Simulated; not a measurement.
# Doped leads and a thin layer: MgSe/LiBr

Wanted: conductance against doping for MgSe/LiBr. The lead is MgSe rock salt(001) and the layer set into it LiBr rock salt(001), on a common net of side 3.896 Å (+0.0 % and +0.0 % against typed lattice constants near PBE's). Layer spacings come from each crystal relaxed along the normal on that net, and the joins take the mean spacing. The first steps treat the bulk crystals alone.

Method: PBE DFT, plane waves, PAW files, in the first sound run; inputs show where later runs differ.

The structure was built from a prototype and need not be the compound's stable phase.

## Step 1: Starting point

The structure is cubic, space group Fm-3m (No. 225). The conventional cell has a = 5.510 Å, b = 5.510 Å, c = 5.510 Å, α = 90.00°, β = 90.00°, γ = 90.00°. Br has 6 Li at 2.75 to 2.76 Å nearest. Nearest to Li lie 6 Br at 2.75 to 2.76 Å. Farther neighbours and most contacts between anions are not listed.

Coordinates:

```cif
data_structure
_symmetry_space_group_name_H-M 'P 1'
_symmetry_Int_Tables_number 1
_cell_length_a 3.8960
_cell_length_b 3.8960
_cell_length_c 5.5102
_cell_angle_alpha 90.000
_cell_angle_beta 90.000
_cell_angle_gamma 90.000
_cell_volume 83.64
loop_
_atom_site_label
_atom_site_type_symbol
_atom_site_fract_x
_atom_site_fract_y
_atom_site_fract_z
_atom_site_occupancy
Br1 Br 0.00000 0.00000 0.00000 1
Li2 Li 0.50000 0.50000 0.00000 1
Br3 Br 0.50000 0.50000 0.50000 1
Li4 Li 0.00000 0.00000 0.50000 1
```

## Step 2: Relaxing along the normal, crystal LiBr rock salt(001)

The crystal is held to the common net and relaxed along the normal.

input.yaml

```yaml
crystal:
  lattice:
    - [3.896, 0.0, 0.0]
    - [0.0, 3.896, 0.0]
    - [0.0, 0.0, 5.5101567727]
  atoms:
    - { symbol: Br, position: [0.0, 0.0, 0.0] }
    - { symbol: Li, position: [0.5, 0.5, 0.0] }
    - { symbol: Br, position: [0.5, 0.5, 0.5] }
    - { symbol: Li, position: [0.0, 0.0, 0.5] }
kpoints:
  mp_grid: { grid: [6, 6, 4] }
scf:
  occupations: { method: fixed }
  max_iter: 120
hamiltonian:
  xc: pbe
output: {}
relax:
  f_tol: 0.01
  max_steps: 40
  cell: { fix: [a, b, angles] }
```

Run with:

```console
dft run input.yaml --threads 4 --pin off --max-ram 16384MiB --backend cpu --events-out ev --progress --plain --runs-dir out
```

Numbers of over 12 decimals in the logs are rounded to 6 here.

The log of the run:

```text
Engine: dft, aarch64-unknown-linux-gnu
Pseudopotentials: kind: paw
Pseudopotential: Br, paw, valence charge 7, recommended cutoff 420 eV (normal), Br.paw
Pseudopotential: Li, paw, valence charge 3, recommended cutoff 420 eV (normal), Li.paw
Functional definition: PBE
  parameter kappa = 0.804
  parameter beta = 0.066725
  exchange = pbe_x(kappa = kappa, mu = beta*pi^2/3)
  correlation = pbe_c(beta = beta)
Crystal: 4 atoms, lattice volume = 83.638 Å³
Basis set: ecut = 420 eV, 1659 PW (Γ), exchange–correlation on 54×54×80 points (8 copies of the dense FFT grid, shifted against one another)
Bands: 14, of which v1, the nominal top of the filled ones, is band 10 counted from 1 (9 counted from 0)
Symmetry: 32 space group operations
Space group: I4/mmm (ITA 139), of the structure as read, at distance tolerance 4.4e-5 Å
k-points: 30 of 144
Non-local potential: Br, projectors of the file, l = 0: 2, l = 1: 2, l = 2: 2
Non-local potential: Li, projectors of the file, l = 0: 3, l = 1: 2, l = 2: 1
PAW form: soft (Blöchl's): semilocal exchange-correlation on the pseudo side does not see the compensation charge
PAW one-centre angular grid: Br, 110 points (default); XC on 64 Gauss nodes
PAW one-centre angular grid: Li, 110 points (default); XC on 64 Gauss nodes
Initial density: superposition of atomic densities (neutral atoms: chi_scale 0, normalization atom), corrected by the library's trained network
Initial wavefunctions: pseudopotential atomic-orbital guess
Functional: x = pbe(κ = 0.804, μ = 0.219515), c = pbe(β = 0.066725)
SCF iter   1: F=—  HF=-5981.918820 eV  |F-HF|=—  |Δ(HF+E_count)|=         —  Δρ=3.87e-4  dr2=2.08e-4  ethr=1.77e-3  ⟨swp⟩=5.3  Hψ=1999  notcnv=0  defer=42
preconditioner: auto → none  [insulator: Δε(μ)=4.909 eV  Ē_g=11.740 eV  n_scr=14 (ndim 8)  ℏωp=16.2 eV  f_vac=0.000  ε∞_Penn≈2.9]
SCF iter   2: F=—  HF=-5981.918744 eV  |F-HF|=—  |Δ(HF+E_count)|=   7.56e-5  Δρ=1.42e-4  dr2=2.26e-5  ethr=1.04e-6  ⟨swp⟩=3.3  Hψ=1205  notcnv=0  defer=60
SCF iter   3: F=—  HF=-5981.918688 eV  |F-HF|=—  |Δ(HF+E_count)|=   5.59e-5  Δρ=5.03e-5  dr2=1.69e-6  ethr=1.13e-7  ⟨swp⟩=2.0  Hψ=763  notcnv=0  defer=56
SCF iter   4: F=—  HF=-5981.918689 eV  |F-HF|=—  |Δ(HF+E_count)|=   4.23e-7  Δρ=3.23e-5  dr2=1.34e-6  ethr=8.44e-9  ⟨swp⟩=2.0  Hψ=660  notcnv=0  defer=58
SCF iter   5: F=—  HF=-5981.918688 eV  |F-HF|=—  |Δ(HF+E_count)|=   2.92e-7  Δρ=1.71e-5  dr2=3.58e-7  ethr=6.72e-9  ⟨swp⟩=2.0  Hψ=614  notcnv=0  defer=58
SCF iter   6: F=-5981.918688 eV  HF=-5981.918688 eV  |F-HF|=2.51e-8  |Δ(HF+E_count)|=   1.11e-7  Δρ=5.55e-6  dr2=3.52e-8  ethr=5.00e-10  ⟨swp⟩=4.9  Hψ=1460  notcnv=0
SCF 1 converged in 6 iterations: F = -5981.918688 eV  dr2 = 3.52e-8
  greatest PAW one-centre occupation: 1.000 electrons in one spin orbital (limit 2), on the Li atom at site 3 (counted from 0), in its partial waves of l = 0
relax step   1: F+E_penalty+E_count = -5981.91868816 eV  Δ(F+E_penalty+E_count) = +0.000e0 eV  max|allowed force component| = 1.214e-30 eV/Å  Δτ_max = 0.0000 Å  P = +0.017 GPa  Ω = 83.638 Å³  fix = [a, b, alpha, beta, gamma]  reactions: a +0.019, b +0.019 GPa  (6 SCF iters, dr2 threshold 1.00e-7 eV, accepted)
Initial density: handed on by an earlier stage of this run
Initial wavefunctions: pseudopotential atomic-orbital guess (no wavefunctions were taken with the density)
iter 1 solved again at ethr=9.78e-8 eV; its pass at ethr=3.10e-3 eV (dr2=1.96e-5 eV) is discarded
SCF iter   1: F=—  HF=-5981.918732 eV  |F-HF|=—  |Δ(HF+E_count)|=         —  Δρ=9.45e-6  dr2=9.67e-8  ethr=9.78e-8  ⟨swp⟩=3.3  Hψ=3267  notcnv=0  defer=58
preconditioner: auto → none  [insulator: Δε(μ)=4.912 eV  Ē_g=11.744 eV  n_scr=14 (ndim 8)  ℏωp=16.2 eV  f_vac=0.000  ε∞_Penn≈2.9]
SCF iter   2: F=—  HF=-5981.918688 eV  |F-HF|=—  |Δ(HF+E_count)|=   4.36e-5  Δρ=3.56e-6  dr2=1.09e-8  ethr=4.83e-10  ⟨swp⟩=2.3  Hψ=750  notcnv=0  defer=45
SCF iter   3: F=—  HF=-5981.918688 eV  |F-HF|=—  |Δ(HF+E_count)|=  2.31e-10  Δρ=1.74e-6  dr2=1.42e-9  ethr=5.43e-11  ⟨swp⟩=2.5  Hψ=642  notcnv=0  defer=45
SCF iter   4: F=—  HF=-5981.918688 eV  |F-HF|=—  |Δ(HF+E_count)|=   2.55e-9  Δρ=3.38e-7  dr2=1.11e-10  ethr=7.10e-12  ⟨swp⟩=2.0  Hψ=720  notcnv=0  defer=45
SCF iter   5: F=-5981.918688 eV  HF=-5981.918688 eV  |F-HF|=3.64e-12  |Δ(HF+E_count)|=  2.64e-11  Δρ=1.59e-7  dr2=2.12e-11  ethr=1.00e-12  ⟨swp⟩=4.2  Hψ=1384  notcnv=0
SCF 2 converged in 5 iterations: F = -5981.918688 eV  dr2 = 2.12e-11
relax step   2: F+E_penalty+E_count = -5981.91868817 eV  Δ(F+E_penalty+E_count) = -1.234e-8 eV  max|allowed force component| = 1.331e-30 eV/Å  Δτ_max = 0.0000 Å  P = +0.017 GPa  Ω = 83.638 Å³  fix = [a, b, alpha, beta, gamma]  reactions: a +0.019, b +0.019 GPa  stress off target by 1.24e-2 GPa on what of the cell is left free  SCF on the basis re-selected at this cell (its energy is not comparable with the rows above)  (5 SCF iters)
basis re-selected at this cell: Δ(F+E_penalty+E_count) = -1.234e-8 eV, ΔP = -0.000 GPa vs the last step (what re-selecting the basis moved, of the pressure what is left beyond the Pulay correction that the steps carried, after the strain that the cell walked since its last selection, with what the two solves' SCF thresholds leave and, on support functions, any second-order correction that the steps lacked; it is no m [...]
SCF converged after 5 iterations
Free energy (F): -5981.918688 eV
Harris-Foulkes:  -5981.918688 eV  (|F-HF|=3.64e-12)
Internal energy: -5981.918688 eV  (E = F + TS)
E sigma→0 (E₀):  -5981.918688 eV
Fermi energy:    2.004497 eV
--- Per-component energies (eV) ---
  E_band       = -205.005134
  E_kinetic    = 311.128794
  E_local      = -626.082482  (includes V_loc(G=0)·N_el)
  E_nonlocal   = 74.198439
  E_hartree    = 160.493478
  E_xc         = -551.831318
  E_vxc        = -236.553968  (∫ρ·V_xc dr)
  E_paw        = -4535.249275  (= ΣΔE_a)
  E_vpaw       = -48.682960  (= ΣTr[D̂ρ^β])
  E_aug_tail   = 0.000045  (compensation charges beyond the density's cutoff)
  E_ewald      = -814.576371
  E_smearing   = -0.000000  (= −TS)
  E_closure    = 0.000000  (closes the sum)
  Σ components = -5981.918688   (vs F -5981.918688, Δ=0.00e0)
--- Forces (eV/Å), atoms counted from 1 ---
  atom   1  Br     0.00000000    -0.00000000     0.00000000
  atom   2  Li     0.00000000    -0.00000000     0.00000000
  atom   3  Br     0.00000000    -0.00000000     0.00000000
  atom   4  Li     0.00000000     0.00000000     0.00000000
  max |Σ_I F_I| component: 6.51e-30 eV/Å
--- Stress (GPa, compression-positive) ---
        0.018709       0.000000       0.000000
        0.000000       0.018709       0.000000
        0.000000       0.000000       0.012354
  P = ⅓ Tr σ = 0.0166 GPa (0.166 kbar)
--- Relaxed structure (1 steps of the walk, 1 accepted, 1 SCFs on fresh bases) ---
  F+E_penalty+E_count = -5981.91868817 eV   max|allowed force component| = 1.331e-30 eV/Å   (the final SCF, on the basis selected at the relaxed cell)
  cell:  # Å, volume = 83.6377 Å³
    - [3.896, 0.0, 0.0]
    - [0.0, 3.896, 0.0]
    - [0.0, 0.0, 5.5101567727]
  atoms:
    - { symbol: Br, position: [0.0, 0.0, 0.0] }
    - { symbol: Li, position: [0.5, 0.5, 0.0] }
    - { symbol: Br, position: [0.5, 0.5, 0.5] }
    - { symbol: Li, position: [0.0, 0.0, 0.5] }
```

Run time: 1.3 s. Hardware: 4 threads of Arm Neoverse V2, shared host; peak memory 0.36 GiB; 3.4 s of CPU time.

Little changed from the start: no atom moved by 0.005 Å and no cell edge by 0.1 %.

Numbers from this step:

| Property | Result |
| --- | --- |
| free energy | -5981.9187 eV |
| Fermi energy | 2.004 eV |
| pressure | 0.01659 GPa |

## Step 3: Band edges, crystal LiBr rock salt(001)

The band edges of this cell are searched, off the mesh as well.

input.yaml, the sections that differ from step 2:

```yaml
kpoints:
  mp_grid: { grid: [6, 6, 6] }
  band_path: { path: [VBM, CBM], npoints: 24 }
output:
  eigenvalues: true
checkpoint:
  write: LiBr.run
  compress: false
  write_wavefunctions: false
# crystal, scf, hamiltonian: as in step 2
# relax: removed
```

The log of the run:

```text
[...]
Crystal: 4 atoms, lattice volume = 83.638 Å³
Basis set: ecut = 420 eV, 1659 PW (Γ)
Bands: 14, of which v1, the nominal top of the filled ones, is band 10 counted from 1 (9 counted from 0)
Symmetry: 32 space group operations
[...]
k-points: 40 of 216
[...]
SCF iter   1: F=—  HF=-5981.918809 eV  |F-HF|=—  |Δ(HF+E_count)|=         —  Δρ=4.23e-4  dr2=2.53e-4  ethr=1.77e-3  ⟨swp⟩=5.4  Hψ=2671  notcnv=0  defer=53
[...]
SCF iter   6: F=-5981.918736 eV  HF=-5981.918736 eV  |F-HF|=5.46e-12  |Δ(HF+E_count)|=  7.80e-10  Δρ=9.19e-8  dr2=2.45e-12  ethr=2.79e-12  ⟨swp⟩=4.9  Hψ=2515  notcnv=0
SCF 1 converged in 6 iterations: F = -5981.918736 eV  dr2 = 2.45e-12
[...]
NSCF: frozen V_eff on 40 k-points
[...]
SCF converged after 6 iterations
Free energy (F): -5981.918736 eV
[...]
Internal energy: -5981.918736 eV  (E = F + TS)
E sigma→0 (E₀):  -5981.918736 eV
Fermi energy:    2.004398 eV
[...]
--- Band table (eV; the first three rows and the last of 40) ---
  k-point 0: bands = [... 6 lower, 0.8728, 1.9990, 1.9990, 1.9991, 6.9165, 8.2325, 9.1243, 12.5083]
  k-point 1: bands = [... 6 lower, 0.9378, 1.7437, 1.9104, 1.9104, 7.2914, 8.3689, 9.2515, 11.9907]
  k-point 2: bands = [... 6 lower, 1.1215, 1.1359, 1.6800, 1.6800, 8.2348, 8.7716, 9.6305, 11.0761]
  k-point 39: bands = [... 6 lower, -0.1213, -0.1213, 0.8691, 0.8691, 9.9934, 9.9934, 10.5602, 10.5602]
```

Elapsed: 2 s, on 4 threads; peak memory 0.34 GiB.

Reading the cycles: dr2 is the Hartree energy of the density residual (eV), the measure of convergence; HF is the Harris–Foulkes estimate of the energy, which meets the free energy F at convergence.

Numbers from this step:

* gap on the k-mesh: 4.912 eV
* gap on path: 4.912 eV, by band count; negative where bands overlap
* edge places on path: 0, 0.2520 1/A along the path

Electronic bands along the path, in eV, zero at the Fermi level (highest filled level under fixed occupations); v1 is the highest filled band, c1 the lowest empty one:

```tsv
point	v4	v3	v2	v1	c1	c2	c3
VBM	-1.02	-0.55	-0.17	0.00	5.49	6.47	7.79
halfway	-1.10	-0.16	-0.05	0.00	5.08	6.32	7.28
CBM	-1.13	-0.01	-0.01	-0.01	4.91	6.23	7.12
```

The electronic bands as a text plot (rows in eV, shown from -2.9 to 7.1 only; labels by their first letter):

```
    6.9 |                                                       +
    6.5 |++++++++++++++++++++++++++++++++++
    6.1 |                                  ++++++++++++++++++++++
    5.7 |+
    5.2 | ++++++++++++++++++++++++++++++
    4.8 |                               +++++++++++++++++++++++++
    4.4 |
    4.0 |
    3.6 |
    3.2 |
    2.8 |
    2.3 |
    1.9 |
    1.5 |
    1.1 |
    0.7 |
    0.3 |
   -0.2 |********************************************************
   -0.6 |*************
   -1.0 |********************************************************
   -1.4 |**********************************
   -1.8 |
   -2.2 |
   -2.7 |********************************************************
         V                                                      C
```

The searched edges give 4.91 eV, as on the mesh.

## Step 4: Relaxing along the normal, crystal MgSe rock salt(001)

System of this step: MgSe. It takes space group Fm-3m (No. 225, cubic). Conventional cell: a = 5.510 Å, b = 5.510 Å, c = 5.510 Å, α = 90.00°, β = 90.00°, γ = 90.00°. Nearest to Se lie 6 Mg at 2.75 to 2.76 Å. Nearest to Mg lie 6 Se at 2.75 to 2.76 Å. Farther neighbours and most contacts between anions are not listed.

The crystal is held to the common net and relaxed along the normal.

input.yaml

```yaml
crystal:
  lattice:
    - [3.896, 0.0, 0.0]
    - [0.0, 3.896, 0.0]
    - [0.0, 0.0, 5.5101567727]
  atoms:
    - { symbol: Se, position: [0.0, 0.0, 0.0] }
    - { symbol: Mg, position: [0.5, 0.5, 0.0] }
    - { symbol: Se, position: [0.5, 0.5, 0.5] }
    - { symbol: Mg, position: [0.0, 0.0, 0.5] }
kpoints:
  mp_grid: { grid: [6, 6, 4] }
scf:
  occupations: { method: fixed }
  max_iter: 120
hamiltonian:
  xc: pbe
output: {}
relax:
  f_tol: 0.01
  max_steps: 40
  cell: { fix: [a, b, angles] }
```

The log of the run:

```text
[...]
Crystal: 4 atoms, lattice volume = 83.638 Å³
Basis set: ecut = 420 eV, 1659 PW (Γ), exchange–correlation on 54×54×80 points (8 copies of the dense FFT grid, shifted against one another)
Bands: 32, of which v1, the nominal top of the filled ones, is band 26 counted from 1 (25 counted from 0)
Symmetry: 32 space group operations
[...]
k-points: 30 of 144
[...]
SCF iter   1: F=—  HF=-14790.725452 eV  |F-HF|=—  |Δ(HF+E_count)|=         —  Δρ=9.62e-4  dr2=1.16e-3  ethr=1.77e-3  ⟨swp⟩=4.8  Hψ=3336  notcnv=0  defer=116
[...]
SCF iter   3: F=—  HF=-14790.724194 eV  |F-HF|=—  |Δ(HF+E_count)|=   2.31e-5  Δρ=1.98e-4  dr2=1.59e-5  ethr=7.11e-7  ⟨swp⟩=2.0  Hψ=1206  notcnv=0  defer=90
automatic band count: iteration 3 solves 31 bands in place of 32: the levels show a gap, and the empty bands left out lie too high to hold charge; the band table lists the bands solved (type scf.n_extra_bands for more)
SCF iter   4: F=—  HF=-14790.724076 eV  |F-HF|=—  |Δ(HF+E_count)|=   1.18e-4  Δρ=7.71e-5  dr2=2.54e-6  ethr=3.05e-8  ⟨swp⟩=2.0  Hψ=1686  notcnv=0  defer=30
[...]
SCF iter   6: F=-14790.724078 eV  HF=-14790.724078 eV  |F-HF|=3.94e-8  |Δ(HF+E_count)|=   2.19e-7  Δρ=6.85e-6  dr2=2.90e-8  ethr=1.92e-10  ⟨swp⟩=4.0  Hψ=3242  notcnv=0
SCF 1 converged in 6 iterations: F = -14790.724078 eV  dr2 = 2.90e-8
[...]
relax step   1: F+E_penalty+E_count = -14790.72407771 eV  Δ(F+E_penalty+E_count) = +0.000e0 eV  max|allowed force component| = 2.131e-29 eV/Å  Δτ_max = 0.0000 Å  P = -0.047 GPa  Ω = 83.638 Å³  fix = [a, b, alpha, beta, gamma]  reactions: a -0.024, b -0.024 GPa  (6 SCF iters, dr2 threshold 1.00e-7 eV, accepted)
Crystal: 4 atoms, lattice volume = 83.579 Å³
[...]
SCF iter   3: F=-14790.724099 eV  HF=-14790.724099 eV  |F-HF|=1.21e-8  |Δ(HF+E_count)|=   1.92e-7  Δρ=3.73e-6  dr2=1.28e-8  ethr=4.03e-11  ⟨swp⟩=3.0  Hψ=3750  notcnv=0
SCF 2 converged in 3 iterations: F = -14790.724099 eV  dr2 = 1.28e-8
relax step   2: F+E_penalty+E_count = -14790.72409898 eV  Δ(F+E_penalty+E_count) = -2.127e-5 eV  max|allowed force component| = 2.421e-29 eV/Å  Δτ_max = 0.0000 Å  P = -0.004 GPa  Ω = 83.579 Å³  energy of the carried Pulay correction = +2.389e-6 eV  fix = [a, b, alpha, beta, gamma]  reactions: a -0.000, b -0.000 GPa  (3 SCF iters, dr2 threshold 2.09e-8 eV, accepted)
[...]
SCF iter   5: F=-14790.724098 eV  HF=-14790.724098 eV  |F-HF|=3.64e-12  |Δ(HF+E_count)|=  2.00e-11  Δρ=6.66e-8  dr2=2.59e-12  ethr=1.00e-12  ⟨swp⟩=4.0  Hψ=3398  notcnv=0
SCF 3 converged in 5 iterations: F = -14790.724098 eV  dr2 = 2.59e-12
relax step   3: F+E_penalty+E_count = -14790.72409838 eV  Δ(F+E_penalty+E_count) = +5.993e-7 eV  max|allowed force component| = 1.583e-29 eV/Å  Δτ_max = 0.0000 Å  P = -0.004 GPa  Ω = 83.579 Å³  fix = [a, b, alpha, beta, gamma]  reactions: a -0.000, b -0.000 GPa  stress off target by 1.20e-2 GPa on what of the cell is left free  SCF on the basis re-selected at this cell (its energy is not comparable with the rows above)  (5 SCF iters)
basis re-selected at this cell: Δ(F+E_penalty+E_count) = +5.993e-7 eV, ΔP = -0.000 GPa vs the last step (what re-selecting the basis moved, of the pressure what is left beyond the Pulay correction that the steps carried, after the strain that the cell walked since its last selection, with what the two solves' SCF thresholds leave and, on support functions, any second-order correction that the steps lacked; it is no m [...]
SCF converged after 5 iterations
Free energy (F): -14790.724098 eV
[...]
Internal energy: -14790.724098 eV  (E = F + TS)
E sigma→0 (E₀):  -14790.724098 eV
Fermi energy:    7.364967 eV
[...]
--- Stress (GPa, compression-positive) ---
       -0.000452       0.000000      -0.000000
        0.000000      -0.000452       0.000000
       -0.000000       0.000000      -0.012017
  P = ⅓ Tr σ = -0.0043 GPa (-0.043 kbar)
--- Relaxed structure (2 steps of the walk, 2 accepted, 1 SCFs on fresh bases) ---
[...]
cell:  # Å, volume = 83.5793 Å³
    - [3.896, 0, 0.0]
    - [0, 3.896, 0.0]
    - [0.0, 0.0, 5.506315]
  atoms:
    - { symbol: Se, position: [0, 0, 0.0] }
    - { symbol: Mg, position: [0.5, 0.5, 0.0] }
    - { symbol: Se, position: [0.5, 0.5, 0.500000] }
    - { symbol: Mg, position: [0, 0, 0.500000] }
```

The job ended after 2.5 s (4 threads; peak memory 0.41 GiB).

Little changed from the start: no atom moved by 0.005 Å and no cell edge by 0.1 %.

Numbers from this step:

| Property | Result |
| --- | --- |
| free energy | -14790.7241 eV |
| Fermi energy | 7.365 eV |
| pressure | -0.004307 GPa |

## Step 5: The bulk crystal and its band edges, crystal MgSe rock salt(001)

The band edges of the next crystal.

input.yaml

```yaml
crystal:
  lattice:
    - [3.896, 0.0, 0.0]
    - [0.0, 3.896, 0.0]
    - [0.0, 0.0, 5.506314594]
  atoms:
    - { symbol: Se, position: [0.0, 0.0, 0.0] }
    - { symbol: Mg, position: [0.5, 0.5, 0.0] }
    - { symbol: Se, position: [0.5, 0.5, 0.5] }
    - { symbol: Mg, position: [0.0, 0.0, 0.5] }
kpoints:
  mp_grid: { grid: [6, 6, 6] }
  band_path: { path: [VBM, CBM], npoints: 24 }
scf:
  occupations: { method: fixed }
  max_iter: 120
hamiltonian:
  xc: pbe
output:
  eigenvalues: true
checkpoint:
  write: MgSe.run
  compress: false
  write_wavefunctions: false
```

The log of the run:

```text
[...]
Crystal: 4 atoms, lattice volume = 83.579 Å³
Basis set: ecut = 420 eV, 1659 PW (Γ)
Bands: 32, of which v1, the nominal top of the filled ones, is band 26 counted from 1 (25 counted from 0)
Symmetry: 32 space group operations
[...]
k-points: 40 of 216
[...]
SCF iter   1: F=—  HF=-14790.725968 eV  |F-HF|=—  |Δ(HF+E_count)|=         —  Δρ=9.39e-4  dr2=1.07e-3  ethr=1.77e-3  ⟨swp⟩=4.8  Hψ=4388  notcnv=0  defer=156
[...]
SCF iter   6: F=-14790.724403 eV  HF=-14790.724403 eV  |F-HF|=6.81e-8  |Δ(HF+E_count)|=   3.80e-7  Δρ=8.24e-6  dr2=5.37e-8  ethr=1.92e-10  ⟨swp⟩=8.1  Hψ=5249  notcnv=0
SCF 1 converged in 6 iterations: F = -14790.724403 eV  dr2 = 5.37e-8
[...]
SCF converged after 6 iterations
Free energy (F): -14790.724403 eV
[...]
Internal energy: -14790.724403 eV  (E = F + TS)
E sigma→0 (E₀):  -14790.724403 eV
Fermi energy:    7.365072 eV
[...]
--- Band table (eV; the first three rows and the last of 40) ---
  k-point 0: bands = [... 22 lower, 5.6562, 7.3616, 7.3651, 7.3651, 9.1330, 9.7638, 11.4176, 14.7940, ... 2 higher]
  k-point 1: bands = [... 22 lower, 5.7425, 6.7173, 7.2059, 7.2059, 9.4168, 10.5127, 11.5452, 14.2875, ... 2 higher]
  k-point 2: bands = [... 22 lower, 5.9922, 5.9922, 6.8196, 6.8196, 10.2197, 11.6502, 11.9254, 13.3742, ... 2 higher]
  k-point 39: bands = [... 22 lower, 4.1927, 4.1927, 4.9057, 4.9057, 11.8001, 11.8001, 14.2537, 14.2537, ... 2 higher]
```

Elapsed: 4.7 s, on 4 threads; peak memory 0.39 GiB; 16 s of CPU time.

This step gave:

| Property | Result |
| --- | --- |
| free energy | -14790.7244 eV |
| gap on the k-mesh | 1.768 eV |
| gap on path | 1.768 eV, by band count; negative where bands overlap |
| edge places on path | 0, 0 1/A along the path |

Levels at VBM (eV): -4.09, -1.71, -1.71, 0.00, 0.00, 0.00, 1.77, 2.40, 4.05, 7.43, 7.43, 7.44.

The searched edges give 1.77 eV, as on the mesh.

[end of part 1 of 3]

[Logs are printed without paths, hosts, clocks, repeated set-up lines and the standing remarks that a program may print on its own settings, such as how far it seeks lower states.]

[Hosts, paths, dates, database ids (printed as entryN), source tags and the programs' standing remarks are cut or masked in the printed files.]
